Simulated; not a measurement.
## Band gap of TeWS (2H monolayer) from density functionals to GW

What gap does each level of theory give for TeWS (2H monolayer), and in what time?

Program: an electronic-structure code. Level of theory: density functionals, hybrids and G0W0, plane waves, PAW. Results are calculated unless marked as measured.

### 1. The starting structure

The cell holds 3 atoms: 1 W, 1 S and 1 Te. Its edges and angles: a = 3.329 Å, b = 3.329 Å, c = 30.000 Å, α = 90.0°, β = 90.0°, γ = 120.0°. Vacuum lies along c.

The structure was relaxed with PBE-D3(BJ). At the settings of the band run the largest force is still 0.12 eV/Å. The runs that relaxed it are not among those shown. Spin-orbit coupling is left out unless a step names it. The Coulomb interaction is cut off across the vacuum.

The logs state that the PAW files were generated under PBE.

### 2. PBE on the 6×6×1 mesh

Levels along a band path and on the mesh show where this functional puts the band edges.

This step: DFT, PBE, plane waves, PAW; PAW set soft_1.

The input, input.yaml:

```yaml
crystal:
  lattice:
    - [3.3292565399, 0.0, 0.0]
    - [-1.6646282699, 2.8832207392, 0.0]
    - [0.0, 0.0, 30.0]
  atoms:
    - { symbol: W, position: [0.3333333333, 0.6666666667, 0.5071854417] }
    - { symbol: S, position: [0.6666666667, 0.3333333333, 0.5567934964] }
    - { symbol: Te, position: [0.6666666667, 0.3333333333, 0.4432065036] }
  periodic: [true, true, false]
kpoints:
  mp_grid: { grid: [6, 6, 1] }
  band_path:
    path:
      - [0, 0, 0]
      - [0.5, 0, 0]
      - [0.3333333333333, 0.3333333333333, 0]
      - [0, 0, 0]
    npoints: 10
hamiltonian:
  xc: pbe
  pseudopotentials: { kind: paw, paw: { folder: soft_1 } }
scf:
  occupations: { method: fermi_dirac, width: 0.02 }
  n_extra_bands: 5
output:
  eigenvalues: true
  forces: true
  stress: true
  write_density: true
  write_potential: true
  elf: true
  volumetric_format: npy
```

Started as:

```bash
$ dft run input.yaml --threads 4 --pin off --max-ram 17510MiB --backend cpu --events-out ev --progress --plain --runs-dir out
```

Numbers of over 12 decimals in the logs are rounded to 6 here.

Log:

```text
scf.n_extra_bands = 5 over 18 filled bands (N_el = 36.0): the run solves 23 bands
Engine: dft, aarch64-unknown-linux-gnu
Pseudopotentials: kind: paw
Pseudopotential: W, paw, valence charge 14, recommended cutoff 420 eV (normal), soft_1/W.paw
Pseudopotential: S, paw, valence charge 6, recommended cutoff 420 eV (normal), soft_1/S.paw
Pseudopotential: Te, paw, valence charge 16, recommended cutoff 420 eV (normal), soft_1/Te.paw
Functional definition: PBE
  parameter kappa = 0.804
  parameter beta = 0.066725
  exchange = pbe_x(kappa = kappa, mu = beta*pi^2/3)
  correlation = pbe_c(beta = beta)
Crystal: 3 atoms, lattice volume = 287.969 Å³
Basis set: ecut = 420 eV, 5705 PW (Γ), exchange–correlation on 48×48×432 points (8 copies of the dense FFT grid, shifted against one another)
Bands: 23, of which v1, the nominal top of the filled ones, is band 18 counted from 1 (17 counted from 0)
Symmetry: 6 space group operations
Space group: P3m1 (ITA 156), of the structure as read, at distance tolerance 6.6e-5 Å
k-points: 7 of 36 (time reversal used)
Non-local potential: W, projectors of the file, l = 0: 3, l = 1: 2, l = 2: 2, l = 3: 1
Non-local potential: S, projectors of the file, l = 0: 2, l = 1: 2, l = 2: 1
Non-local potential: Te, projectors of the file, l = 0: 2, l = 1: 2, l = 2: 2, l = 3: 1
PAW form: soft (Blöchl's): semilocal exchange-correlation on the pseudo side does not see the compensation charge
PAW one-centre angular grid: W, 590 points (default); XC on 64 Gauss nodes
PAW one-centre angular grid: S, 110 points (default); XC on 64 Gauss nodes
PAW one-centre angular grid: Te, 590 points (default); XC on 64 Gauss nodes
Initial density: superposition of atomic densities (neutral atoms: chi_scale 0, normalization atom)
Initial wavefunctions: pseudopotential atomic-orbital guess
Functional: x = pbe(κ = 0.804, μ = 0.219515), c = pbe(β = 0.066725)
SCF iter   1: F=—  HF=-18269.649668 eV  |F-HF|=—  |Δ(HF+E_count)|=         —  Δρ=1.73e-2  dr2=3.64e0  ethr=3.10e-3  ⟨swp⟩=18.0  Hψ=1534  notcnv=0
preconditioner: auto → Resta (q_TF=auto, 1.929 Å⁻¹)  ε∞=2.1  [insulator: Δε(μ)=1.438 eV  Ē_g=8.676 eV  σ=0.020 eV  W_gap=1.00  n_scr=18 (ndim 8)  ℏωp=9.3 eV  f_vac=0.748  D(μ)=0.00/eV (n_scr^D=0)  ε∞_Penn≈2.1  vacuum switching on, ρ_ref=5.5e-3 e/Å³]
SCF iter   2: F=—  HF=-18270.022409 eV  |F-HF|=—  |Δ(HF+E_count)|=   3.73e-1  Δρ=1.68e-2  dr2=1.09e1  ethr=3.10e-3  ⟨swp⟩=6.0  Hψ=507  notcnv=0  defer=7  recentre
SCF iter   3: F=—  HF=-18269.279062 eV  |F-HF|=—  |Δ(HF+E_count)|=   7.43e-1  Δρ=1.07e-2  dr2=1.03e0  ethr=3.10e-3  ⟨swp⟩=5.0  Hψ=408  notcnv=0  defer=5
SCF iter   4: F=—  HF=-18269.138070 eV  |F-HF|=—  |Δ(HF+E_count)|=   1.41e-1  Δρ=2.92e-3  dr2=1.83e-2  ethr=2.86e-3  ⟨swp⟩=3.6  Hψ=293  notcnv=0  defer=5
SCF iter   5: F=—  HF=-18269.139806 eV  |F-HF|=—  |Δ(HF+E_count)|=   1.74e-3  Δρ=1.10e-3  dr2=5.68e-3  ethr=5.09e-5  ⟨swp⟩=4.0  Hψ=436  notcnv=0  defer=7
SCF iter   6: F=—  HF=-18269.138968 eV  |F-HF|=—  |Δ(HF+E_count)|=   8.37e-4  Δρ=4.14e-4  dr2=1.13e-3  ethr=1.58e-5  ⟨swp⟩=3.4  Hψ=323  notcnv=0  defer=7
SCF iter   7: F=—  HF=-18269.138942 eV  |F-HF|=—  |Δ(HF+E_count)|=   2.66e-5  Δρ=1.93e-4  dr2=1.66e-4  ethr=3.14e-6  ⟨swp⟩=2.9  Hψ=286  notcnv=0  defer=7
SCF iter   8: F=—  HF=-18269.138911 eV  |F-HF|=—  |Δ(HF+E_count)|=   3.12e-5  Δρ=1.06e-4  dr2=3.86e-5  ethr=4.60e-7  ⟨swp⟩=3.6  Hψ=337  notcnv=0  defer=7
SCF iter   9: F=—  HF=-18269.138890 eV  |F-HF|=—  |Δ(HF+E_count)|=   2.02e-5  Δρ=2.66e-5  dr2=2.08e-6  ethr=1.07e-7  ⟨swp⟩=3.3  Hψ=330  notcnv=0  defer=7
SCF iter  10: F=—  HF=-18269.138891 eV  |F-HF|=—  |Δ(HF+E_count)|=   5.37e-7  Δρ=9.06e-6  dr2=2.67e-7  ethr=5.78e-9  ⟨swp⟩=3.3  Hψ=301  notcnv=0  defer=7
SCF iter  11: F=-18269.138891 eV  HF=-18269.138891 eV  |F-HF|=2.25e-9  |Δ(HF+E_count)|=   6.86e-8  Δρ=1.12e-6  dr2=3.76e-9  ethr=2.78e-10  ⟨swp⟩=29.1  Hψ=1893  notcnv=0
SCF 1 converged in 11 iterations: F = -18269.138891 eV  dr2 = 3.76e-9
[...]
NSCF: frozen V_eff on 31 k-points
SCF converged after 11 iterations
Free energy (F): -18269.138891 eV
Harris-Foulkes:  -18269.138891 eV  (|F-HF|=2.25e-9)
Internal energy: -18269.138891 eV  (E = F + TS)
E sigma→0 (E₀):  -18269.138891 eV
Fermi energy:    -4.373718 eV
--- Per-component energies (eV) ---
  E_band       = -1018.565896
  E_kinetic    = 701.043935
  E_local      = -74542.638619  (includes V_loc(G=0)·N_el)
  E_nonlocal   = 76.084217
  E_hartree    = 36866.212291
  E_xc         = -479.081062
  E_vxc        = -416.135145  (∫ρ·V_xc dr)
  E_paw        = -13858.461025  (= ΣΔE_a)
  E_vpaw       = -569.338635  (= ΣTr[D̂ρ^β])
  E_aug_tail   = 0.000235  (compensation charges beyond the density's cutoff)
  E_ewald      = 32967.701138
  E_smearing   = -0.000000  (= −TS)
  E_closure    = 0.000000  (closes the sum)
  Σ components = -18269.138891   (vs F -18269.138891, Δ=0.00e0)
--- Forces (eV/Å), atoms counted from 1 ---
  atom   1  W      0.00000000     0.00000000     0.02041725
  atom   2  S      0.00000000     0.00000000     0.10069786
  atom   3  Te     0.00000000    -0.00000000    -0.12112035
  max |Σ_I F_I| component: 5.23e-6 eV/Å
--- 2D stress c σ (N/m, compression-positive) ---
        1.855882       0.000000       0.000000
        0.000000       1.855882       0.000000
        0.000000       0.000000       0.000000
  P = ½ c Tr σ = 1.8559 N/m
--- Band table (eV; the first three rows and the last of 7) ---
  k-point 0: bands = [... 14 lower, -7.8089, -5.8757, -5.8757, -5.0406, -2.2733 (-2.2733°), -2.2733 (-2.2733°), -1.4348, -1.2297, ... 1 higher]
  k-point 1: bands = [... 14 lower, -7.7311, -6.6027, -6.1315, -5.3094, -2.9610, -2.3175, -2.2893, -1.3417, ... 1 higher]
  k-point 2: bands = [... 14 lower, -8.0011, -7.2186, -6.0939, -5.9095, -3.4129, -2.7989, -1.6510, -0.8981, ... 1 higher]
  k-point 6: bands = [... 14 lower, -8.6826, -8.5128, -7.2454, -5.2910, -3.6183, -2.5828, -1.6385, -0.3217, ... 1 higher]
  ° read free of the cell's end (the report's vacuum.weakly_bound_levels)
```

The job ended after 4 s (4 threads of Arm Neoverse V2, shared host; peak memory 0.55 GiB).

This step gave:

* filled bands: 18
* gap: 1.347 eV
* valence top at: Γ
* conduction bottom at: k = (0.200, 0.200, 0.000)
* least direct gap: 1.673 eV
* cell height: 30 Å
* thickness between outer atoms: 3.408 Å
* ionisation potential (top face): 5.755 eV
* electron affinity (top face): 4.408 eV

Over mesh and path the gap is 1.347 eV, from k = Γ to k = (0.200, 0.200, 0.000). The least direct gap found is 1.673 eV, at k = (0.333, 0.333, 0.000). On the 6×6×1 mesh alone the same run gives 1.370 eV, so that mesh misses an edge of PBE: 1.370 − 1.347 = +0.023 eV.

### 3. PBE+SOC on the 6×6×1 mesh

This run has two-component orbitals with spin-orbit coupling.

This step: DFT, PBE with spin-orbit coupling, plane waves, PAW; PAW set soft_1.

The input, input.yaml:

```yaml
crystal:
  lattice:
    - [3.3292565399, 0.0, 0.0]
    - [-1.6646282699, 2.8832207392, 0.0]
    - [0.0, 0.0, 30.0]
  atoms:
    - { symbol: W, position: [0.3333333333, 0.6666666667, 0.5071854417] }
    - { symbol: S, position: [0.6666666667, 0.3333333333, 0.5567934964] }
    - { symbol: Te, position: [0.6666666667, 0.3333333333, 0.4432065036] }
  periodic: [true, true, false]
kpoints:
  mp_grid: { grid: [6, 6, 1] }
  band_path:
    path:
      - [0.0, 0.0, 0.0]
      - [0.5, 0.0, 0.0]
      - [0.3333333333, 0.3333333333, 0.0]
      - [0.2, 0.2, 0.0]
    npoints: 1
hamiltonian:
  xc: pbe
  pseudopotentials: { kind: paw_fr, paw: { folder: soft_1 } }
scf:
  occupations: { method: fixed }
  n_extra_bands: 10
magnetization:
  noncollinear: true
  spin_orbit: true
output:
  eigenvalues: true
  forces: true
  stress: true
```

Log:

```text
[...]
non-collinear run that drives no moment, with spin-orbit: no starting moment large enough to seed its density (crystal.atoms[].spin), no starting occupations that ask for one, no magnetisation constraint and no magnetic field, so the semilocal B_xc is pinned to zero
Crystal: 3 atoms, lattice volume = 287.969 Å³
Basis set: ecut = 420 eV, 5705 PW (Γ), exchange–correlation on 48×48×432 points (8 copies of the dense FFT grid, shifted against one another)
Bands: 46, of which v1, the nominal top of the filled ones, is band 36 counted from 1 (35 counted from 0)
Symmetry: 6 space group operations + 6 with time reversal
[...]
k-points: 7 of 36 (time reversal used)
Projection manifold: j_resolved (fully-relativistic pseudo-atomic orbitals)
[...]
atom   1  W     -0.00000000     0.00000000     0.03735895
  atom   2  S     -0.00000000     0.00000000     0.10937482
  atom   3  Te     0.00000000     0.00000000    -0.14673060
  max |Σ_I F_I| component: 3.17e-6 eV/Å
--- 2D stress c σ (N/m, compression-positive) ---
        1.864331       0.000000       0.000000
        0.000000       1.864331       0.000000
        0.000000       0.000000       0.000000
  P = ½ c Tr σ = 1.8643 N/m
--- Band table (eV; the first three rows and the last of 7) ---
  k-point 0: bands = [... 32 lower, -5.7610, -5.7610, -4.9898, -4.9898, -2.2922 (-2.2922°), -2.2922 (-2.2922°), -2.2431 (-2.2431°), -2.2431 (-2.2431°), ... 6 higher]
  k-point 1: bands = [... 32 lower, -6.1608, -6.0324, -5.3226, -5.2434, -3.0167, -2.9321, -2.4725, -2.3395, ... 6 higher]
  k-point 2: bands = [... 32 lower, -6.1606, -6.1012, -5.8612, -5.8065, -3.5396, -3.2490, -2.8107, -2.7821, ... 6 higher]
  k-point 6: bands = [... 32 lower, -7.2888, -7.2226, -5.4761, -5.0695, -3.6513, -3.6163, -2.5521, -2.5508, ... 6 higher]
  ° read free of the cell's end (the report's vacuum.weakly_bound_levels)
[key lines of the parts left out:]
SCF converged after 10 iterations
Magnetization: |M| = 0.0000 μB,  M = (+0.0000, +0.0000, +0.0000) μB
Free energy (F): -18296.470991 eV
Fermi energy:    -4.989793 eV
```

Wall time 13 s (4 threads); peak memory 1.3 GiB.

Numbers from this step:

| Quantity | Value |
| --- | --- |
| gap | 1.228 eV |
| valence top at | Γ |
| conduction bottom at | k = (0.200, 0.200, 0.000) |
| least direct gap | 1.418 eV |
| cell height | 30 Å |
| thickness between outer atoms | 3.408 Å |
| ionisation potential (top face) | 5.708 eV |
| electron affinity (top face) | 4.481 eV |

Over mesh and listed points the gap is 1.228 eV, from k = Γ to k = (0.200, 0.200, 0.000). The least direct gap found is 1.418 eV, at k = (0.333, 0.333, 0.000). On the 6×6×1 mesh alone the same run gives 1.269 eV, so that mesh misses an edge of PBE+SOC: 1.269 − 1.228 = +0.041 eV. PBE+SOC against PBE: 1.228 − 1.347 = −0.119 eV, with the same mesh, set of files (read in its fully relativistic form for the spin-orbit run) and cutoff, and both edges at the same k points. The spin-orbit run sees mesh and listed points alone, so its gap is an upper bound: the coupling can move an edge off these points, the more so as this crystal has no centre of inversion, and the change over the zone, its sign included where it is small, is not known.

(Continued in part 2 of 2.)

[Paths, hosts, dates, memory and timing lines, banners, echoed tables and standing remarks are left out of the program output.]

[Logs are printed without paths, hosts, clocks, repeated set-up lines and the standing remarks that a program may print on its own settings, such as how far it seeks lower states.]

[Runs of the session that timed out or met a known fault of the program may be left out.]

[Cells called generated may have been cut or substituted from an entry of the Crystallography Open Database or the Materials Project.]

[Hosts, paths, dates, database ids (printed as entryN), source tags and the programs' standing remarks are cut or masked in the printed files.]
